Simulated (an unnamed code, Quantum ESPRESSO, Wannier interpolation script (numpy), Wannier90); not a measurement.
# Berry curvature and Hall response of free-standing triangular Pd monolayer, spacing 3.069 A, part 2 of 3

Wanted: a Wannier model of free-standing triangular Pd monolayer, spacing 3.069 A with spin–orbit coupling, checked against the run, and its Hall response.

Quantum ESPRESSO and Wannier90; PBEsol, plane waves, spinors with spin–orbit coupling; Wannier interpolation.

So far. Step 2 (Self-consistent run): The run ends ferromagnetic, in the typed pattern.

In doubt: a PseudoDojo file used here is known to give poor structures and forces, which bears on pressures, cells, forces and phonons.

**7. Check of the interpolation**

Level of this step: PBEsol plane-wave DFT on spinors with spin-orbit coupling, PseudoDojo norm-conserving fully relativistic potentials; Wannier interpolation (Wannier90).

Before any sum the model is held against the path.

The input, w.win:

```
(the same file with)
geninterp = true
```

On the command line:

```console
$ OMP_NUM_THREADS=1 postw90.x w > geninterp.out
```

What it wrote:

```text
[excerpt: banners, tables of k-points and intermediate centres left out]
                                    SYSTEM
                                    ------
                              Lattice Vectors (Ang)
                    a_1     3.069000   0.000000   0.000000
                    a_2    -1.534500   2.657832   0.000000
                    a_3     0.000000   0.000000  14.000000
                   Unit Cell Volume:     114.19641  (Ang^3)
                        Reciprocal-Space Vectors (Ang^-1)
                    b_1     2.047307   1.182013  -0.000000
                    b_2     0.000000   2.364027   0.000000
                    b_3     0.000000  -0.000000   0.448799
 *----------------------------------------------------------------------------*
 |   Site       Fractional Coordinate          Cartesian Coordinate (Ang)     |
 +----------------------------------------------------------------------------+
 | pd   1   0.00000   0.00000   0.50000   |    0.00000   0.00000   7.00000    |
 *----------------------------------------------------------------------------*
 *-------------------------------- POSTW90 -----------------------------------*
 |  Number of Wannier Functions               :                18             |
 |  Number of electrons per state             :                 1             |
 |  Scissor shift applied to conduction bands :             0.000             |
 |  Number of valence bands                   :       not defined             |
 |  Fermi energy (eV)                         :             0.000             |
 |  Output verbosity (1=low, 5=high)          :                 1             |
 |  Timing Level (1=low, 5=high)              :                 1             |
 |  Optimisation (0=memory, 3=speed)          :                 3             |
[... cut ...]
 *----------------------------------------------------------------------------*
 *----------------------------------------------------------------------------*
 *------------------------Generic Band Interpolation--------------------------*
 |  Compute Properties at given k-points      :                 T             |
 |  Calculate band gradients                  :                 F             |
 |  Write data into a single file             :                 T             |
 *----------------------------------------------------------------------------*
 *---------------------------------- K-MESH ----------------------------------*
 +----------------------------------------------------------------------------+
 |                    Distance to Nearest-Neighbour Shells                    |
 |                    ------------------------------------                    |
 |          Shell             Distance (Ang^-1)          Multiplicity         |
 |          -----             -----------------          ------------         |
 +----------------------------------------------------------------------------+
 | The b-vectors are chosen automatically                                     |
 | The following shells are used:                       1,  2                 |
 +----------------------------------------------------------------------------+
 |                        Shell   # Nearest-Neighbours                        |
 |                        -----   --------------------                        |
 |                          1               2                                 |
 |                          2               6                                 |
 +----------------------------------------------------------------------------+
 | Completeness relation is fully satisfied [Eq. (B1), PRB 56, 12847 (1997)]  |
 +----------------------------------------------------------------------------+
 |                  b_k Vectors (Ang^-1) and Weights (Ang^2)                  |
 |                  ----------------------------------------                  |
 |            No.         b_k(x)      b_k(y)      b_k(z)        w_b           |
 |            ---        --------------------------------     --------        |
 +----------------------------------------------------------------------------+
 |                           b_k Directions (Ang^-1)                          |
 |                           -----------------------                          |
 |            No.           x           y           z                         |
 |            ---        --------------------------------                     |
 +----------------------------------------------------------------------------+
 Reading restart information from file w.chk :
 written on   at 23:54:46 ... done
 *---------------------------------------------------------------------------*
 |                      Generic Band Interpolation routines                  |
 *---------------------------------------------------------------------------*
 |                                All done.                                  |
 *---------------------------------------------------------------------------*
 All done: postw90 exiting
```

Wannier model against the run's bands. The electronic bands at the labelled points (eV, zero at the Fermi level; # counts the bands kept):

```
  point     #7     #8     #9    #10    #11   #12   #13   #14
      Γ  -0.81  -0.68  -0.24  -0.12  -0.01  0.17  2.79  2.83
halfway  -0.65  -0.49  -0.28  -0.24  -0.03  0.00  7.31  7.38
      M  -0.18  -0.14   0.17   0.40   3.47  3.50  5.66  5.80
halfway  -0.46  -0.27  -0.26  -0.13   4.55  4.61  5.87  6.00
      K  -0.98  -0.77  -0.36  -0.16   6.62  6.74  7.03  7.10
halfway  -0.48  -0.45  -0.24  -0.18   0.41  0.55  8.06  8.14
      Γ  -0.81  -0.68  -0.24  -0.12  -0.01  0.17  2.79  2.83
```

The same for DFT:

```
point     #7     #8     #9    #10    #11   #12   #13   #14
    Γ  -0.81  -0.68  -0.24  -0.12  -0.01  0.17  2.79  2.83
    M  -0.18  -0.13   0.18   0.42   3.30  3.33  5.48  5.61
    K  -0.99  -0.77  -0.36  -0.16   6.42  6.54  6.62  6.70
    Γ  -0.81  -0.68  -0.24  -0.12  -0.01  0.17  2.79  2.83
```

Read from the output:

* miss along the path near the Fermi energy, r.m.s.: 0.0081 eV
* miss along the path near the Fermi energy, largest: 0.0385 eV

**8. Hall conductivity by postw90**

postw90 sums the same curvature point by point at zero temperature, here on a coarse mesh as a check of size and sign.

The input, w.win:

```
(the same file with)
berry = true
berry_task = ahc
berry_kmesh = 60 60 1
fermi_energy_min = -3.6360
fermi_energy_max = -1.6360
fermi_energy_step = 0.1
```

On the command line:

```console
$ OMP_NUM_THREADS=1 mpirun -n 4 postw90.x w > ahc.out
```

What it wrote:

```text
[excerpt: banners, tables of k-points and intermediate centres left out]
                                    SYSTEM
                                    ------
                              Lattice Vectors (Ang)
                    a_1     3.069000   0.000000   0.000000
                    a_2    -1.534500   2.657832   0.000000
                    a_3     0.000000   0.000000  14.000000
                   Unit Cell Volume:     114.19641  (Ang^3)
                        Reciprocal-Space Vectors (Ang^-1)
                    b_1     2.047307   1.182013  -0.000000
                    b_2     0.000000   2.364027   0.000000
                    b_3     0.000000  -0.000000   0.448799
 *----------------------------------------------------------------------------*
 |   Site       Fractional Coordinate          Cartesian Coordinate (Ang)     |
 +----------------------------------------------------------------------------+
 | pd   1   0.00000   0.00000   0.50000   |    0.00000   0.00000   7.00000    |
 *----------------------------------------------------------------------------*
 *-------------------------------- POSTW90 -----------------------------------*
 |  Number of Wannier Functions               :                18             |
 |  Number of electrons per state             :                 1             |
 |  Scissor shift applied to conduction bands :             0.000             |
 |  Number of valence bands                   :       not defined             |
 |  Fermi energy     :      21 steps from   -3.636 to   -1.636 eV             |
 |  Output verbosity (1=low, 5=high)          :                 1             |
 |  Timing Level (1=low, 5=high)              :                 1             |
 |  Optimisation (0=memory, 3=speed)          :                 3             |
[... cut ...]
 ==========   -26.3606   -15.0168   672.9175
 Fermi energy (ev):   -2.6360
  Points triggering refinement:   20( 0.56%)
 AHC (S/cm)       x          y          z
 ==========    17.2073    36.8542   643.9881
 Fermi energy (ev):   -2.5360
  Points triggering refinement:    0( 0.00%)
 AHC (S/cm)       x          y          z
 ==========   -14.0131   -14.2673   166.0227
 Fermi energy (ev):   -2.4360
  Points triggering refinement:    0( 0.00%)
 AHC (S/cm)       x          y          z
 ==========   -10.5777   -11.1096    24.6828
 Fermi energy (ev):   -2.3360
  Points triggering refinement:    0( 0.00%)
 AHC (S/cm)       x          y          z
 ==========    -9.6749    -9.1129    19.8210
 Fermi energy (ev):   -2.2360
  Points triggering refinement:    0( 0.00%)
 AHC (S/cm)       x          y          z
 ==========    -9.0511    -9.1918    20.2349
 Fermi energy (ev):   -2.1360
  Points triggering refinement:    0( 0.00%)
 AHC (S/cm)       x          y          z
 ==========    -9.1885    -9.0228    16.8977
 Fermi energy (ev):   -2.0360
  Points triggering refinement:    0( 0.00%)
 AHC (S/cm)       x          y          z
 ==========    -9.2833    -9.3152    14.1313
 Fermi energy (ev):   -1.9360
  Points triggering refinement:    0( 0.00%)
 AHC (S/cm)       x          y          z
 ==========    -9.2283    -9.2905    13.7874
 Fermi energy (ev):   -1.8360
  Points triggering refinement:    0( 0.00%)
 AHC (S/cm)       x          y          z
 ==========    -9.1028    -9.2249    10.3048
 Fermi energy (ev):   -1.7360
  Points triggering refinement:    0( 0.00%)
 AHC (S/cm)       x          y          z
 ==========    -8.9994    -9.1733    10.1141
 Fermi energy (ev):   -1.6360
  Points triggering refinement:    0( 0.00%)
 AHC (S/cm)       x          y          z
 ==========    -8.8275    -9.0902     7.9382
 All done: postw90 exiting
```

Hardware: 4 MPI ranks.

T = 0 K, mesh [60, 60, 1]. Table of anomalous Hall conductivity, xy by shift of the Fermi energy, zero at the Fermi energy typed for the model:

```
shift of the Fermi energy (eV)  anomalous Hall conductivity, xy (e²/h)
                        -1.000                                      -1
                        -0.900                                   -0.74
                        -0.800                                   0.251
                        -0.700                                   -1.62
                        -0.600                                  -0.305
                        -0.500                                   0.364
                        -0.400                                   -2.24
                        -0.300                                  -0.843
                        -0.200                                   0.338
                        -0.100                                    2.43
                         0.000                                    2.33
                         0.100                                     0.6
                         0.200                                   0.089
                         0.300                                   0.072
                         0.400                                   0.073
                         0.500                                   0.061
                         0.600                                   0.051
                         0.700                                    0.05
                         0.800                                   0.037
                         0.900                                   0.036
                         1.000                                   0.029
```

The scan is centred on the Fermi energy typed for the model. At zero temperature and on this coarse mesh it is a rough check: at zero shift it gives 2.327 against 1.889 from the script's dense sum.

[end of part 2 of 3]

[Logs and program files are shortened in this print: banners, set-up blocks, solver, clock and traceback lines can be left out without a mark of their own.]

[Logs are printed without paths, hosts, clocks, repeated set-up lines and the standing remarks that a program may print on its own settings, such as how far it seeks lower states.]

[Hosts, paths, dates, database ids (printed as entryN), source tags and the programs' standing remarks are cut or masked in the printed files.]

[Where a cell is said to come from a database of computed structures, the database is the Materials Project.]

[Lattice constants of own cells that a recipe calls measured were typed without a cited source.]

[This study's Quantum ESPRESSO runs used version 7.5.]
